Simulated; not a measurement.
# Simulated STM of 1T-CoBrI, 2 layers, AA, part 2 of 3

What would an STM show on 1T-CoBrI, 2 layers, AA at several biases?

Plane-wave DFT, r2SCAN-D4, built-in PAW (the session's first sound run).

So far. Step 2 (Relaxation): The lattice constant a goes from 3.680 to 3.890 Å.

## (3) Images and spectra (continued)

Table of local density of states 4 A over the top atom by energy, zero at the Fermi level of the run, which the smearing sets inside the gap; values in e/(Å³ eV):

| energy (eV) | mean over the cell | over Br (atom 6) | over Co (atom 5) |
| --- | --- | --- | --- |
| -2.90 | 1.2e-6 | 2.7e-6 | 4.3e-7 |
| -2.70 | 1.1e-6 | 2.6e-6 | 4.1e-7 |
| -2.50 | 1.4e-6 | 3.1e-6 | 6.3e-7 |
| -2.30 | 1.8e-6 | 3.2e-6 | 9.8e-7 |
| -2.10 | 2.2e-6 | 3.8e-6 | 1.5e-6 |
| -1.90 | 2.2e-6 | 3.8e-6 | 1.3e-6 |
| -1.70 | 2.9e-6 | 4.3e-6 | 2.2e-6 |
| -1.50 | 3.7e-6 | 5.8e-6 | 2.7e-6 |
| -1.30 | 2.8e-6 | 4.4e-6 | 2.1e-6 |
| -1.10 | 1.6e-6 | 3.2e-6 | 1.1e-6 |
| -0.90 | 1.0e-6 | 1.9e-6 | 7.1e-7 |
| -0.70 | 3.2e-7 | 3.6e-7 | 2.6e-7 |
| -0.50 | 7.1e-8 | 6.7e-8 | 6.6e-8 |
| -0.30 | 6.9e-9 | 5.8e-9 | 6.3e-9 |
| -0.10 | 0 | 0 | 0 |
| 0.10 | 0 | 0 | 0 |
| 0.30 | 2.3e-12 | 1.1e-19 | 6.5e-12 |
| 0.50 | 1.9e-8 | 2.4e-8 | 1.7e-8 |
| 0.70 | 3.5e-7 | 5.2e-7 | 3.0e-7 |
| 0.90 | 2.4e-6 | 3.7e-6 | 1.7e-6 |
| 1.10 | 4.0e-9 | 4.8e-9 | 2.3e-9 |
| 1.30 | 4.5e-7 | 6.1e-7 | 2.3e-7 |
| 1.50 | 5.7e-6 | 6.6e-6 | 4.7e-6 |
| 1.70 | 6.7e-6 | 8.6e-6 | 6.3e-6 |
| 1.90 | 1.1e-6 | 1.8e-6 | 9.2e-7 |
| 2.10 | 1.1e-9 | 2.1e-20 | -2.3e-19 |
| 2.30 | 0 | 0 | 0 |
| 2.50 | 0 | 0 | 0 |
| 2.70 | 0 | 0 | 0 |
| 2.90 | 0 | 0 | 0 |

The spin polarisation of the vacuum states at 4 A by energy, zero at the Fermi level of the run, which the smearing sets inside the gap:

| energy (eV) | mean over the cell | over Br (atom 6) | over Co (atom 5) |
| --- | --- | --- | --- |
| -2.90 | 0.516 | 0.506 | 0.638 |
| -2.70 | 0.0731 | 0.0919 | 0.149 |
| -2.50 | 0.206 | 0.323 | 0.0737 |
| -2.30 | -0.419 | -0.358 | -0.357 |
| -2.10 | -0.432 | -0.236 | -0.620 |
| -1.90 | -0.166 | 0.00133 | -0.325 |
| -1.70 | -0.552 | -0.473 | -0.614 |
| -1.50 | 0.582 | 0.469 | 0.718 |
| -1.30 | -0.770 | -0.819 | -0.760 |
| -1.10 | -0.750 | -0.890 | -0.724 |
| -0.90 | -0.905 | -0.948 | -0.956 |
| -0.70 | -0.804 | -0.811 | -0.905 |
| -0.50 | -1.000 | -1 | -1 |
| -0.30 | -1 | -1 | -1 |
| -0.10 | - | - | - |
| 0.10 | - | - | - |
| 0.30 | -1 | - | -1 |
| 0.50 | -1 | -1 | -1 |
| 0.70 | 1 | 1 | 1 |
| 0.90 | 1 | 1 | 1 |
| 1.10 | -1 | -1 | -1 |
| 1.30 | 0.794 | 0.800 | 0.642 |
| 1.50 | 0.989 | 0.986 | 0.991 |
| 1.70 | 0.999 | 0.999 | 0.999 |
| 1.90 | 1 | 1 | 1 |
| 2.10 | 1 | - | - |
| 2.30 | - | - | - |
| 2.50 | - | - | - |
| 2.70 | - | - | - |
| 2.90 | - | - | - |

States from -2.5 to 0 eV. Table of planar mean of the window's density by height over the top atom:

| height over the top atom (Å) | planar mean of the window's density (e/Å³) |
| --- | --- |
| 1.50 | 0.00742 |
| 1.75 | 0.00356 |
| 2.00 | 0.00168 |
| 2.25 | 7.9e-4 |
| 2.50 | 3.7e-4 |
| 2.75 | 1.7e-4 |
| 3.00 | 8.0e-5 |
| 3.25 | 3.7e-5 |
| 3.50 | 1.7e-5 |
| 3.75 | 8.2e-6 |
| 4.00 | 3.8e-6 |
| 4.25 | 1.8e-6 |
| 4.50 | 8.5e-7 |
| 4.75 | 4.0e-7 |
| 5.00 | 1.9e-7 |
| 5.25 | 9.1e-8 |
| 5.50 | 4.3e-8 |
| 5.75 | 2.1e-8 |
| 6.00 | 9.9e-9 |
| 6.25 | 4.7e-9 |
| 6.50 | 2.3e-9 |
| 6.75 | 1.1e-9 |

Projected DOS per atom over height of the atomic layer and energy from the Fermi level. Layers: I Co Br I Co Br from below.

Values in states/eV, 22 rows by 6 columns, each cell a mean:
```
0.12 0.48 0.10 0.06 0.27 0.06
0.05 0.21 0.04 0.01 0.03 0.01
0.00 0.00 0.00 0.00 0.00 0.00
0.00 0.00 0.00 0.00 0.00 0.00
0.00 0.00 0.00 0.03 0.11 0.02
0.12 0.50 0.07 0.52 2.86 0.35
0.51 3.07 0.37 0.09 0.74 0.08
0.02 0.14 0.02 0.04 2.21 0.04
0.04 2.33 0.04 0.00 0.12 0.00
0.00 0.00 0.00 0.00 0.00 0.00
0.00 0.00 0.00 0.26 0.04 0.03
0.48 0.09 0.07 1.52 1.85 0.41
1.74 2.25 0.62 1.53 2.52 0.88
1.25 2.29 0.87 0.77 0.52 0.62
0.68 0.47 0.58 1.12 0.80 1.03
1.69 1.03 1.16 1.65 1.74 1.04
1.48 1.91 0.90 1.16 2.07 1.51
1.26 2.31 1.76 1.23 1.95 2.14
0.98 1.31 1.75 0.47 0.75 0.96
0.44 0.83 0.89 0.62 1.06 0.76
0.70 1.19 0.80 1.21 2.19 1.57
1.15 2.54 1.59 0.89 2.80 1.54
```
Columns: height of the atomic layer (Å) from 8.5 to 17.9 (not evenly spaced); rows upwards: energy from the Fermi level (eV) from -4.97 to 3.92.

Spin density in the ca plane at fractional y = 0.000, with atoms of Co within 0.2 Å of it.

Ten even steps from '0' (-7.76 × 1e0 e/Å³) to '9' (7.07 × 1e0 e/Å³), each cell a mean:
```
55555555555555555555555577555555555555554424
55555555555555555555555555555555555555555545
55555555555555555555555555555555555555555555
55555555555555555555555555555555555555555555
55555555555555555555555555555555555555555555
55555555555555555555555555555555555555555555
55555555555555555555555555555555555555555555
55555555555555555555555555555555555555555555
55555555555555555555555565555555555555555444
55555555555555555555555698555555555555554203
```
Columns run along c (16.0 Å, from fractional 0.05 to 0.66 of the cell), rows up along a (3.9 Å). Atoms in or near the plane, at fractional coordinates: Co at (0.38, 0.00), Co at (0.63, 0.00).

Band density in the ca plane at fractional y = 0.000, with atoms of Co within 0.2 Å of it.

Values in Å⁻³, 6 rows by 16 columns, each cell a mean:
```
0.0 0.0 0.0 0.0 0.0 0.0 0.0 0.0 0.0 0.0 0.0 0.0 0.0 0.0 0.0 0.6
0.0 0.0 0.0 0.0 0.0 0.0 0.0 0.0 0.0 0.0 0.0 0.0 0.0 0.0 0.0 0.0
0.0 0.0 0.0 0.0 0.0 0.0 0.0 0.0 0.0 0.0 0.0 0.0 0.0 0.1 0.0 0.0
0.0 0.0 0.0 0.0 0.0 0.0 0.0 0.0 0.0 0.0 0.0 0.0 0.0 0.0 0.0 0.0
0.0 0.0 0.0 0.0 0.0 0.0 0.0 0.0 0.0 0.0 0.0 0.0 0.0 0.0 0.0 0.1
0.0 0.0 0.0 0.0 0.0 0.0 0.0 0.0 0.1 0.1 0.0 0.0 0.0 0.0 0.0 1.0
```
Columns run along c (16.0 Å, from fractional 0.05 to 0.66 of the cell), rows up along a (3.9 Å). Atoms in or near the plane, at fractional coordinates: Co at (0.38, 0.00), Co at (0.63, 0.00).

Band density in the ca plane at fractional y = 0.000, with atoms of Co within 0.2 Å of it.

Values in Å⁻³, 6 rows by 16 columns, each cell a mean:
```
0.0 0.0 0.0 0.0 0.0 0.0 0.0 0.0 0.4 0.5 0.0 0.0 0.0 0.0 0.1 1.3
0.0 0.0 0.0 0.0 0.0 0.0 0.0 0.0 0.0 0.0 0.0 0.0 0.0 0.0 0.0 0.1
0.0 0.0 0.0 0.0 0.0 0.0 0.0 0.1 0.0 0.0 0.0 0.0 0.0 0.1 0.1 0.0
0.0 0.0 0.0 0.0 0.0 0.0 0.0 0.1 0.0 0.0 0.0 0.0 0.0 0.1 0.0 0.0
0.0 0.0 0.0 0.0 0.0 0.0 0.0 0.0 0.1 0.1 0.0 0.0 0.0 0.0 0.0 0.1
0.0 0.0 0.0 0.0 0.0 0.0 0.0 0.0 0.7 0.8 0.0 0.0 0.0 0.0 0.0 2.2
```
Columns run along c (16.0 Å, from fractional 0.05 to 0.66 of the cell), rows up along a (3.9 Å). Atoms in or near the plane, at fractional coordinates: Co at (0.38, 0.00), Co at (0.63, 0.00).

Over the biases and setpoints the corrugation runs from 0.25 to 0.49 Å.

## (4) Another functional: hamiltonian.xc = "pbe"

This step: plane-wave DFT, PBE, built-in PAW; Tersoff-Hamann images, but for the change named below.

The geometry is kept and the functional is PBE; other changes against the main runs: but for the change named below files, cutoff 500 → 420 and no dispersion term, which doesn't act on the electrons.

The input, input.yaml:

```yaml
crystal:
  lattice:
    - [3.8904510876, 0.0, 0.0]
    - [-1.9452255438, 3.3692294741, 0.0]
    - [0.0, 0.0, 26.3936558314]
  atoms:
    - { symbol: I, position: [0.6666666667, 0.3333333333, 0.3220470879], spin: 0.16 }
    - { symbol: Co, position: [0.0, 0.0, 0.3832579958], spin: 2.54 }
    - { symbol: Br, position: [0.3333333333, 0.6666666667, 0.4344026535], spin: 0.13 }
    - { symbol: I, position: [0.6666666667, 0.3333333333, 0.5655762568], spin: -0.16 }
    - { symbol: Co, position: [0.0, 0.0, 0.6266858722], spin: -2.55 }
    - { symbol: Br, position: [0.3333333333, 0.6666666667, 0.6779529121], spin: -0.13 }
magnetization:
  spin_polarized: true
kpoints:
  mp_grid: { grid: [18, 18, 1] }
hamiltonian:
  xc: pbe
scf:
  occupations: { method: fermi_dirac, width: 0.05 }
  convergence: { dr2_threshold: 1.0e-09 }
  n_extra_bands: 13
efield:
  axis: 3
  dipole_correction: true
  ramp_position: 0.97
  ramp_width: 0.06
output:
  band_densities: [{ e_range: [-1.5, 0] }, { e_range: [0, 1.5] }]
  write_potential: true
  write_density: true
  volumetric_format: npy
```

On the command line:

```console
dft run input.yaml --threads 4 --pin off --max-ram 12288MiB --backend cpu --events-out ev --progress --plain --runs-dir out
```

Wall time 82 s (4 threads of Arm Neoverse V1, shared host); peak memory 1.8 GiB.

This step gave:

```yaml
energy_at_zero_smearing: -30845.2633 eV
total_moment: -0.01087 μB
site_moments: 0.1791, 2.383, 0.1540, -0.1754, -2.390, -0.1607 μB
work_function_upper_face: 5.750 eV
work_function_lower_face: 5.316 eV
dipole_along_the_normal: -0.03139 e·Å
decay_constant_at_minus_1p5_v: 1.418 Å⁻¹
decay_constant_at_plus_1p5_v: 1.231 Å⁻¹
step_between_the_vacuum_levels: 0.4333 eV
```

Tip height over the top atom over a1 and a2. Constant current at the density 1.495e-05 e/Å^3, sample bias -1.5 V.

Values in Å, 12 rows by 16 columns, each cell a mean:
```
3.35 3.38 3.42 3.47 3.51 3.55 3.57 3.58 3.58 3.56 3.53 3.50 3.45 3.40 3.36 3.34
3.39 3.44 3.49 3.54 3.58 3.61 3.63 3.63 3.62 3.59 3.55 3.51 3.45 3.40 3.37 3.36
3.45 3.50 3.55 3.60 3.64 3.66 3.66 3.66 3.64 3.60 3.55 3.50 3.44 3.40 3.38 3.40
3.50 3.55 3.60 3.64 3.67 3.68 3.68 3.66 3.63 3.59 3.53 3.48 3.43 3.40 3.40 3.44
3.53 3.58 3.63 3.66 3.67 3.67 3.66 3.63 3.60 3.55 3.49 3.44 3.40 3.39 3.42 3.47
3.55 3.59 3.62 3.65 3.65 3.64 3.62 3.59 3.54 3.49 3.43 3.39 3.38 3.39 3.44 3.49
3.54 3.57 3.60 3.61 3.61 3.59 3.56 3.52 3.48 3.42 3.38 3.36 3.36 3.39 3.44 3.49
3.51 3.54 3.55 3.55 3.54 3.52 3.49 3.45 3.41 3.37 3.34 3.34 3.36 3.39 3.43 3.47
3.47 3.48 3.48 3.48 3.47 3.45 3.42 3.39 3.37 3.35 3.34 3.35 3.37 3.39 3.42 3.44
3.41 3.42 3.42 3.41 3.41 3.40 3.39 3.39 3.39 3.38 3.38 3.38 3.39 3.39 3.40 3.41
3.36 3.36 3.37 3.38 3.39 3.41 3.43 3.44 3.44 3.44 3.44 3.43 3.41 3.40 3.38 3.37
3.34 3.35 3.37 3.40 3.44 3.47 3.49 3.51 3.51 3.51 3.49 3.47 3.44 3.40 3.37 3.34
```
Columns: a1 from 0 to 0.963; rows upwards: a2 from 0 to 0.963.

Tip height over the top atom over a1 and a2. Constant current at the density 1.198e-05 e/Å^3, sample bias -1.5 V, tip polarisation 0.4 along the up spin.

Ten even steps from '_' (3.33 Å) to '@' (3.68 Å):
```
______..::----==++++**************++++==----::..______
____..::----==++****############****++==----::..______
__..::--====++**######%%%%%%######**++====--::..______
..::--====++**####%%%%%%%%%%%%####**++====--::....__..
::----==++**##%%%%%%@@@@@@%%%%%%##**++==----::........
::--==++**##%%%%@@@@@@@@@@@@%%%%##**++==--::::......::
--==++**##%%%%@@@@@@@@@@@@@@%%%%##**++==--::::....::::
==++**####%%@@@@@@@@@@@@@@@@%%####**++==--::......::--
==++**##%%%%@@@@@@@@@@@@@@%%%%##**++==--::::....::::--
++**####%%@@@@@@@@@@@@@@@@%%####**++==--::::..::::--==
++**##%%%%@@@@@@@@@@@@@@%%%%##**++==--::::....::::--==
++**##%%%%@@@@@@@@@@@@%%%%##**++==----::......::----==
++**##%%%%%%@@@@@@%%%%%%##**++====--::........::--====
++**####%%%%%%%%%%%%####**++++==--::..........::--==++
++**######%%%%%%######**++====--::....____....::--====
++****############****++====--::....______....::--====
++++**************++++==----::....________....::----==
==++++++++++++++++====----::....__________....::----==
==================----::::....____________....::::----
------====--------::::::......__________......::::::--
::----------::::::::::........................::::::::
::::::::::::::::..................................::::
....................::::::::::::::::::::::::..........
________..........::::::--------------::::::..........
__________....::::::------========------::::::....____
________....::::----========++========----::::....____
________..::::--====++++++++++++++++====--::::..______
```
Columns: a1 from 0 to 0.963; rows upwards: a2 from 0 to 0.963.

Tip height over the top atom over a1 and a2. Constant current at the density 1.450e-05 e/Å^3, sample bias +1.5 V.

Values in Å, 12 rows by 16 columns, each cell a mean:
```
3.38 3.41 3.44 3.48 3.51 3.54 3.56 3.57 3.57 3.55 3.53 3.50 3.46 3.42 3.39 3.38
3.42 3.45 3.49 3.54 3.57 3.59 3.61 3.61 3.60 3.58 3.54 3.51 3.46 3.42 3.40 3.40
3.46 3.50 3.54 3.59 3.61 3.63 3.64 3.63 3.61 3.58 3.54 3.50 3.46 3.42 3.41 3.42
3.50 3.54 3.58 3.62 3.64 3.65 3.65 3.63 3.61 3.57 3.53 3.48 3.44 3.42 3.43 3.45
3.53 3.57 3.60 3.63 3.65 3.65 3.64 3.61 3.58 3.54 3.49 3.45 3.43 3.42 3.44 3.48
3.54 3.58 3.60 3.62 3.63 3.62 3.60 3.57 3.54 3.49 3.45 3.42 3.41 3.42 3.45 3.49
3.53 3.56 3.58 3.59 3.59 3.58 3.55 3.52 3.48 3.44 3.41 3.40 3.40 3.42 3.46 3.49
3.51 3.53 3.54 3.54 3.54 3.52 3.49 3.46 3.43 3.41 3.39 3.39 3.40 3.42 3.45 3.48
3.47 3.48 3.49 3.48 3.47 3.46 3.44 3.42 3.41 3.39 3.39 3.39 3.40 3.42 3.44 3.46
3.43 3.43 3.43 3.43 3.43 3.43 3.42 3.42 3.42 3.42 3.42 3.42 3.42 3.42 3.42 3.43
3.39 3.39 3.40 3.41 3.42 3.43 3.45 3.45 3.46 3.46 3.46 3.45 3.43 3.42 3.41 3.40
3.38 3.38 3.40 3.43 3.45 3.48 3.50 3.51 3.51 3.51 3.50 3.48 3.45 3.42 3.40 3.38
```
Columns: a1 from 0 to 0.963; rows upwards: a2 from 0 to 0.963.

Tip height over the top atom over a1 and a2. Constant current at the density 2.018e-05 e/Å^3, sample bias +1.5 V, tip polarisation 0.4 along the up spin.

Ten even steps from '0' (3.37 Å) to '9' (3.65 Å):
```
000122344556666655443221000
001223455667777665543221000
012234566777777766543221000
122345677888888776543221000
123456778899988776543211111
234567789999998776543211111
345677899999998776543211112
345678999999998765433211123
456788999999988765432211223
456789999999987654332111233
567789999999877654321111234
567789999998776543221112234
567788999887765432211112234
567788888877654332111112334
566777777766543321100112334
556677776655433211000112334
455666665544322110000112234
445555554433221100000112233
344444443332211000000112233
333333333221111000001111223
222222222211111111111111222
122221111111111111111111111
111111111111222222221111111
000001111222223332222211110
000001112233333333332211100
000001123334444444333211000
000011233445555554433211000
```
Columns: a1 from 0 to 0.963; rows upwards: a2 from 0 to 0.963.

Site moment by atom:

| atom | site moment (μB) |
| --- | --- |
| I1 | 0.18 |
| Co2 | 2.38 |
| Br3 | 0.15 |
| I4 | -0.18 |
| Co5 | -2.39 |
| Br6 | -0.16 |

The work function of the upper face is 5.75 eV.

[end of part 2 of 3]

[Logs are printed without paths, hosts, clocks, repeated set-up lines and the standing remarks that a program may print on its own settings, such as how far it seeks lower states.]

[Hosts, paths, dates, database ids (printed as entryN), source tags and the programs' standing remarks are cut or masked in the printed files.]
